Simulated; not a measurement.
# Polarity and tunnelling in Zn/BeO/Ru, part 2 of 6

Both polarities of the barrier in Zn/BeO/Ru, relaxed and compared. The lower electrode is Zn hcp(0001), the upper one Ru hcp(0001); the barrier is BeO wurtzite(0001) (whole bilayers). In the first transport cell, after relaxation, the nearest pair of electrode and barrier is Zn–O at 2.13 Å, along the normal, at the lower face and Ru–Be at 2.68 Å, along the normal, at the upper one. All share a net of side 2.66 Å, which strains the lower electrode by +0.0 %, the upper one by -2.2 % and the barrier by -1.8 %, against typed lattice constants near PBE's. The first steps treat the bulk electrodes alone.

PBE DFT, plane waves, PAW files (the session's first sound run).

So far: The starting structure; Layer spacing of the electrode, electrode Zn hcp(0001), k-mesh 18×18×6; The strained electrode, electrode Ru hcp(0001), k-mesh 18×18×7.

## 4. Relaxation, box 41.6 Å, polarity O face on the lower electrode

System of this step: Zn/BeO/Ru. The cell holds 16 atoms: 4 Zn, 4 O, 4 Be and 4 Ru. Its edges and angles: a = 2.660 Å, b = 2.660 Å, c = 41.593 Å, α = 90.0°, β = 90.0°, γ = 120.0°. Vacuum lies along c.

The starting distances are typed guesses, too rough for a quantity that is exponential in distance. A short slab in vacuum serves: only the barrier and the layers next to it are taken over, and later cells can add or drop layers in the barrier's middle. The dipole correction removes the field that unlike faces would set up across the vacuum.

input.yaml

```yaml
crystal:
  lattice:
    - [2.66, 0.0, 0.0]
    - [-1.33, 2.3036275741, 0.0]
    - [0.0, 0.0, 41.5927934909]
  atoms:
    - { symbol: Zn, position: [0.0, 0.0, 0.1923410122] }
    - { symbol: Zn, position: [0.33333333, 0.66666667, 0.2518465128] }
    - { symbol: Zn, position: [0.0, 0.0, 0.3113520135] }
    - { symbol: Zn, position: [0.33333333, 0.66666667, 0.3708575141] }
    - { symbol: O, position: [0.33333333, 0.66666667, 0.4172597833] }
    - { symbol: Be, position: [0.66666667, 0.33333333, 0.4304397028] }
    - { symbol: O, position: [0.66666667, 0.33333333, 0.4708366917] }
    - { symbol: Be, position: [0.33333333, 0.66666667, 0.4840166111] }
    - { symbol: O, position: [0.33333333, 0.66666667, 0.5244136] }
    - { symbol: Be, position: [0.66666667, 0.33333333, 0.5375935194] }
    - { symbol: O, position: [0.66666667, 0.33333333, 0.5779905083] }
    - { symbol: Be, position: [0.33333333, 0.66666667, 0.5911704278] }
    - { symbol: Ru, position: [0.33333333, 0.66666667, 0.6505557153] }
    - { symbol: Ru, position: [0.0, 0.0, 0.7029234728] }
    - { symbol: Ru, position: [0.33333333, 0.66666667, 0.7552912303] }
    - { symbol: Ru, position: [0.0, 0.0, 0.8076589878] }
kpoints:
  mp_grid: { grid: [12, 12, 1] }
scf:
  occupations: { method: fermi_dirac, width: 0.1 }
  max_iter: 150
hamiltonian:
  xc: pbe
efield:
  axis: 3
  dipole_correction: true
relax:
  f_tol: 0.04
  max_steps: 90
output:
  forces: true
```

Started as:

```bash
$ dft run input.yaml --threads 4 --pin off --max-ram 12288MiB --backend cpu --events-out ev --progress --plain --runs-dir out
```

Numbers of over 12 decimals in the logs are rounded to 6 here.

The log of the run:

```text
[...]
Crystal: 16 atoms, lattice volume = 254.866 Å³
Basis set: ecut = 420 eV, 5101 PW (Γ), exchange–correlation on 36×36×576 points (8 copies of the dense FFT grid, shifted against one another)
Bands: 88, of which v1, the nominal top of the filled ones, is band 72 counted from 1 (71 counted from 0)
Symmetry: 6 space group operations
[...]
k-points: 19 of 144 (time reversal used)
[...]
SCF iter   1: F=—  HF=-39443.884277 eV  |F-HF|=—  |Δ(HF+E_count)|=         —  Δρ=4.32e-2  dr2=7.58e2  ethr=1.77e-3  p=-0.127 e·Å  D=-9.00e-2 V/Å  ΔV_dip=3.74 eV  dr2_dipole=9.89e2  V_vac-E_F(+/−)=5.57/1.82 eV  ⟨swp⟩=11.6  Hψ=9577  notcnv=0  defer=16
efield: sawtooth ramp at fractional position 0.9500 (placed from the atoms, in the widest stretch of the axis that holds none; the zero of the levels goes with the place), width 0.1000; the density the first Hamiltonian is built on has a dipole p = -0.127 e·Å; the dipole correction subtracts the counter field D = -9.00e-2 V/Å, which shifts the + side's vacuum level by +3.74 eV against the − side's; the planar-averaged density in the ramp window peaks in size at 1.5e-4 e/Å³
[...]
SCF iter   2: F=—  HF=-39440.442770 eV  |F-HF|=—  |Δ(HF+E_count)|=    3.44e0  Δρ=8.44e-3  dr2=8.65e-1  ethr=1.77e-3  p=-0.079 e·Å  D=-5.61e-2 V/Å  ΔV_dip=2.33 eV  dr2_dipole=4.37e-1  V_vac-E_F(+/−)=5.19/2.86 eV  ⟨swp⟩=2.7  Hψ=2176  notcnv=0  defer=32
[...]
SCF iter   9: F=-39440.369848 eV  HF=-39440.369870 eV  |F-HF|=2.17e-5  |Δ(HF+E_count)|=   6.43e-7  Δρ=3.69e-5  dr2=1.48e-5  ethr=2.78e-8  p=-0.035 e·Å  D=-2.47e-2 V/Å  ΔV_dip=1.03 eV  dr2_dipole=9.51e-6  V_vac-E_F(+/−)=5.21/4.18 eV  ⟨swp⟩=5.2  Hψ=6430  notcnv=0
SCF 1 converged in 9 iterations: F = -39440.369848 eV  dr2 = 1.48e-5
[...]
relax step   1: F+E_penalty+E_count = -39440.36984814 eV  Δ(F+E_penalty+E_count) = +0.000e0 eV  max|allowed force component| = 1.639e0 eV/Å  Δτ_max = 0.0000 Å  (9 SCF iters, dr2 threshold 4.00e-5 eV, accepted)
[...]
SCF iter   1: F=—  HF=-39440.560001 eV  |F-HF|=—  |Δ(HF+E_count)|=         —  Δρ=1.20e-2  dr2=3.31e0  ethr=2.31e-3  p=-0.035 e·Å  D=-2.47e-2 V/Å  ΔV_dip=1.03 eV  dr2_dipole=1.65e-1  V_vac-E_F(+/−)=5.14/4.11 eV  ⟨swp⟩=1.0  Hψ=6317  notcnv=0  defer=39
efield: sawtooth ramp at fractional position 0.9500 (handed on by an earlier solve), width 0.1000; the density the first Hamiltonian is built on has a dipole p = -0.035 e·Å; the dipole correction subtracts the counter field D = -2.47e-2 V/Å, which shifts the + side's vacuum level by +1.03 eV against the − side's; the planar-averaged density in the ramp window peaks in size at 1.6e-5 e/Å³
[...]
SCF iter   2: F=—  HF=-39440.507804 eV  |F-HF|=—  |Δ(HF+E_count)|=   5.22e-2  Δρ=5.46e-3  dr2=3.23e-1  ethr=2.30e-3  p=-0.035 e·Å  D=-2.51e-2 V/Å  ΔV_dip=1.04 eV  dr2_dipole=2.47e-2  V_vac-E_F(+/−)=5.14/4.10 eV  ⟨swp⟩=2.1  Hψ=1918  notcnv=0  defer=40
[...]
SCF iter   8: F=-39440.474572 eV  HF=-39440.474575 eV  |F-HF|=3.20e-6  |Δ(HF+E_count)|=   5.95e-6  Δρ=4.64e-5  dr2=8.04e-6  ethr=4.75e-8  p=-0.033 e·Å  D=-2.35e-2 V/Å  ΔV_dip=0.98 eV  dr2_dipole=8.31e-7  V_vac-E_F(+/−)=5.14/4.16 eV  ⟨swp⟩=4.3  Hψ=5552  notcnv=0
SCF 2 converged in 8 iterations: F = -39440.474572 eV  dr2 = 8.04e-6
relax step   2: F+E_penalty+E_count = -39440.47457208 eV  Δ(F+E_penalty+E_count) = -1.047e-1 eV  max|allowed force component| = 1.062e0 eV/Å  Δτ_max = 0.1570 Å  (8 SCF iters, dr2 threshold 1.00e-4 eV, accepted)
[...]
SCF iter   6: F=-39440.539712 eV  HF=-39440.539751 eV  |F-HF|=3.93e-5  |Δ(HF+E_count)|=   2.02e-6  Δρ=6.50e-5  dr2=4.23e-5  ethr=4.89e-8  p=-0.034 e·Å  D=-2.41e-2 V/Å  ΔV_dip=1.00 eV  dr2_dipole=6.14e-6  V_vac-E_F(+/−)=5.16/4.15 eV  ⟨swp⟩=5.7  Hψ=6604  notcnv=0
WARN: efield: at this solve's end the planar-averaged density reaches 1.53e-5 e/Å³ inside the ramp window [0.9260, 0.0740] (bound 1e-5 e/Å³), and -7.27e-6 e/Å³ on another of its planes; by the running means of the window's planes the mean density over a ramp is at most 1.10e-5 e/Å³, which is held to the bound (the quickstart, § The vacuum guard, A window that rings); the window's nearer edge stands 4.73 Å from this s [...]
SCF 3 converged in 6 iterations: F = -39440.539712 eV  dr2 = 4.23e-5
relax step   3: F+E_penalty+E_count = -39440.53971215 eV  Δ(F+E_penalty+E_count) = -6.514e-2 eV  max|allowed force component| = 4.397e-1 eV/Å  Δτ_max = 0.0643 Å  (6 SCF iters, dr2 threshold 7.04e-5 eV, accepted)
[...]
relax step   4: F+E_penalty+E_count = -39440.51787333 eV  Δ(F+E_penalty+E_count) = +2.184e-2 eV  max|allowed force component| = 7.209e-1 eV/Å  Δτ_max = 0.1159 Å  (8 SCF iters, dr2 threshold 3.32e-5 eV, rejected (line search))
[...]
relax step   5: F+E_penalty+E_count = -39440.56608676 eV  Δ(F+E_penalty+E_count) = -2.637e-2 eV  max|allowed force component| = 7.286e-2 eV/Å  Δτ_max = 0.0563 Å  (10 SCF iters, accepted)
[...]
relax step   6: F+E_penalty+E_count = -39440.56750605 eV  Δ(F+E_penalty+E_count) = -1.419e-3 eV  max|allowed force component| = 4.780e-2 eV/Å  Δτ_max = 0.0412 Å  (10 SCF iters, accepted)
SCF iter   1: F=—  HF=-39440.569192 eV  |F-HF|=—  |Δ(HF+E_count)|=         —  Δρ=1.13e-3  dr2=3.85e-2  ethr=2.22e-4  p=-0.036 e·Å  D=-2.53e-2 V/Å  ΔV_dip=1.05 eV  dr2_dipole=6.66e-3  V_vac-E_F(+/−)=5.16/4.11 eV  ⟨swp⟩=2.2  Hψ=3314  notcnv=0  defer=53
[...]
SCF iter   8: F=-39440.568174 eV  HF=-39440.568174 eV  |F-HF|=5.56e-8  |Δ(HF+E_count)|=   1.11e-7  Δρ=4.38e-6  dr2=7.33e-8  ethr=6.94e-11  p=-0.036 e·Å  D=-2.52e-2 V/Å  ΔV_dip=1.05 eV  dr2_dipole=1.64e-9  V_vac-E_F(+/−)=5.15/4.10 eV  ⟨swp⟩=5.8  Hψ=6998  notcnv=0
[...]
SCF 7 converged in 8 iterations: F = -39440.568174 eV  dr2 = 7.33e-8
relax step   7: F+E_penalty+E_count = -39440.56817443 eV  Δ(F+E_penalty+E_count) = -6.684e-4 eV  max|allowed force component| = 2.647e-2 eV/Å  Δτ_max = 0.0134 Å  (8 SCF iters, accepted)
SCF converged after 8 iterations
Free energy (F): -39440.568174 eV
[...]
Internal energy: -39440.391314 eV  (E = F + TS)
E sigma→0 (E₀):  -39440.479744 eV
Entropy (-TS):   -0.176861 eV (-11.054 meV/atom)
Fermi energy:    7.971363 eV
Dipole field:    D = -0.025275 V/Å  (p = -0.035600 e·Å, saw-weighted, corrected)
Work function:   Φ+ = 5.1551 eV   Φ− = 4.1039 eV
Levels:          The Fermi level and band energies are counted from a zero that moves with the ramp; work functions are not
Vacuum region:   at the solve's end the planar-averaged density reaches 1.78e-5 e/Å³ inside the ramp window [0.9240, 0.0720] (bound 1e-5 e/Å³), and -8.76e-6 e/Å³ on another of its planes; by the running means of the window's planes the mean density over a ramp is at most 1.02e-5 e/Å³, which is held to the bound (the quickstart, § The vacuum guard, A window that rings)
[...]
--- Forces (eV/Å), atoms counted from 1 ---
  atom   1  Zn     0.00000000     0.00000000    -0.00052189
  atom   2  Zn     0.00000000     0.00000000    -0.00056109
  atom   3  Zn     0.00000000     0.00000000     0.00200416
  atom   4  Zn     0.00000000     0.00000000     0.01059449
  atom   5  O      0.00000000     0.00000000     0.00481323
  atom   6  Be     0.00000000     0.00000000    -0.02645945
  atom   7  O     -0.00000000     0.00000000     0.00719350
  atom   8  Be     0.00000000     0.00000000    -0.00507511
  atom   9  O     -0.00000000     0.00000000    -0.00457337
  atom  10  Be     0.00000000     0.00000000     0.00176906
  atom  11  O      0.00000000     0.00000000     0.01006410
  atom  12  Be     0.00000000     0.00000000    -0.00016771
  atom  13  Ru     0.00000000    -0.00000000     0.00221015
  atom  14  Ru     0.00000000     0.00000000    -0.00151839
  atom  15  Ru     0.00000000     0.00000000    -0.00017086
  atom  16  Ru     0.00000000    -0.00000000     0.00058204
  max |Σ_I F_I| component: 1.83e-4 eV/Å
--- Relaxed structure (7 steps of the walk, 6 accepted, 0 SCFs on fresh bases) ---
  F+E_penalty+E_count = -39440.56817443 eV   max|allowed force component| = 2.647e-2 eV/Å
  atoms:
    - { symbol: Zn, position: [2.7755575719026496e-17, -6.47630098387325e-17, 0.185855] }
    - { symbol: Zn, position: [0.333333, 0.666667, 0.246126] }
    - { symbol: Zn, position: [2.7755575719026496e-17, -6.47630098387325e-17, 0.307682] }
    - { symbol: Zn, position: [0.333333, 0.666667, 0.367630] }
    - { symbol: O, position: [0.333333, 0.666667, 0.418911] }
    - { symbol: Be, position: [0.666667, 0.333333, 0.430652] }
    - { symbol: O, position: [0.666667, 0.333333, 0.472059] }
    - { symbol: Be, position: [0.333333, 0.666667, 0.484112] }
    - { symbol: O, position: [0.333333, 0.666667, 0.525421] }
    - { symbol: Be, position: [0.666667, 0.333333, 0.537485] }
    - { symbol: O, position: [0.666667, 0.333333, 0.578932] }
    - { symbol: Be, position: [0.333333, 0.666667, 0.590983] }
    - { symbol: Ru, position: [0.333333, 0.666667, 0.655409] }
    - { symbol: Ru, position: [2.7755575719026496e-17, -6.47630098387325e-17, 0.706794] }
    - { symbol: Ru, position: [0.333333, 0.666667, 0.758783] }
    - { symbol: Ru, position: [2.7755575719026496e-17, -6.47630098387325e-17, 0.809716] }
```

Elapsed: 81 s, on 4 threads of Arm Neoverse V1, shared host; peak memory 1 GiB.

This run has no spin polarisation, although Ru can carry a moment.

Step by step:

```csv
step,energy less that of the first step (eV),largest force component (eV/Å)
1,0.0000,1.6385
2,-0.1047,1.0617
3,-0.1699,0.4397
4,-0.1480,0.7209
5,-0.1962,0.0729
6,-0.1977,0.0478
7,-0.1983,0.0265
```

Relaxation step 4 was tried and not accepted.

The run keeps the 6 symmetry operations that it works with, so distortions that break them were not tested.

The atoms that moved most (Å):

| atom | dx | dy | dz | length |
| --- | --- | --- | --- | --- |
| Zn1 | 0.000 | 0.000 | -0.270 | 0.270 |
| Zn2 | 0.000 | 0.000 | -0.238 | 0.238 |
| Ru13 | 0.000 | 0.000 | 0.202 | 0.202 |
| Ru14 | 0.000 | 0.000 | 0.161 | 0.161 |
| Zn3 | 0.000 | 0.000 | -0.153 | 0.153 |
| Ru15 | 0.000 | 0.000 | 0.145 | 0.145 |
| Zn4 | 0.000 | 0.000 | -0.134 | 0.134 |
| Ru16 | 0.000 | 0.000 | 0.086 | 0.086 |

Final coordinates:

```cif
data_structure
_symmetry_space_group_name_H-M 'P 1'
_symmetry_Int_Tables_number 1
_cell_length_a 2.6600
_cell_length_b 2.6600
_cell_length_c 41.5928
_cell_angle_alpha 90.000
_cell_angle_beta 90.000
_cell_angle_gamma 120.000
_cell_volume 254.87
loop_
_atom_site_label
_atom_site_type_symbol
_atom_site_fract_x
_atom_site_fract_y
_atom_site_fract_z
_atom_site_occupancy
Zn1 Zn 0.00000 0.00000 0.18585 1
Zn2 Zn 0.33333 0.66667 0.24613 1
Zn3 Zn 0.00000 0.00000 0.30768 1
Zn4 Zn 0.33333 0.66667 0.36763 1
O5 O 0.33333 0.66667 0.41891 1
Be6 Be 0.66667 0.33333 0.43065 1
O7 O 0.66667 0.33333 0.47206 1
Be8 Be 0.33333 0.66667 0.48411 1
O9 O 0.33333 0.66667 0.52542 1
Be10 Be 0.66667 0.33333 0.53748 1
O11 O 0.66667 0.33333 0.57893 1
Be12 Be 0.33333 0.66667 0.59098 1
Ru13 Ru 0.33333 0.66667 0.65541 1
Ru14 Ru 0.00000 0.00000 0.70679 1
Ru15 Ru 0.33333 0.66667 0.75878 1
Ru16 Ru 0.00000 0.00000 0.80972 1
```

Numbers from this step:

```yaml
free_energy: -39440.5682 eV
fermi_energy: 7.971 eV
```

The largest force component on a free atom ends at 0.026 eV/Å. At one or more of this run's solves the program warned of density in the dipole ramp over its bound, where dipole, forces and levels can be off.

(Continued in part 3 of 6.)

[Logs are printed without paths, hosts, clocks, repeated set-up lines and the standing remarks that a program may print on its own settings, such as how far it seeks lower states.]

[Hosts, paths, dates, database ids (printed as entryN), source tags and the programs' standing remarks are cut or masked in the printed files.]
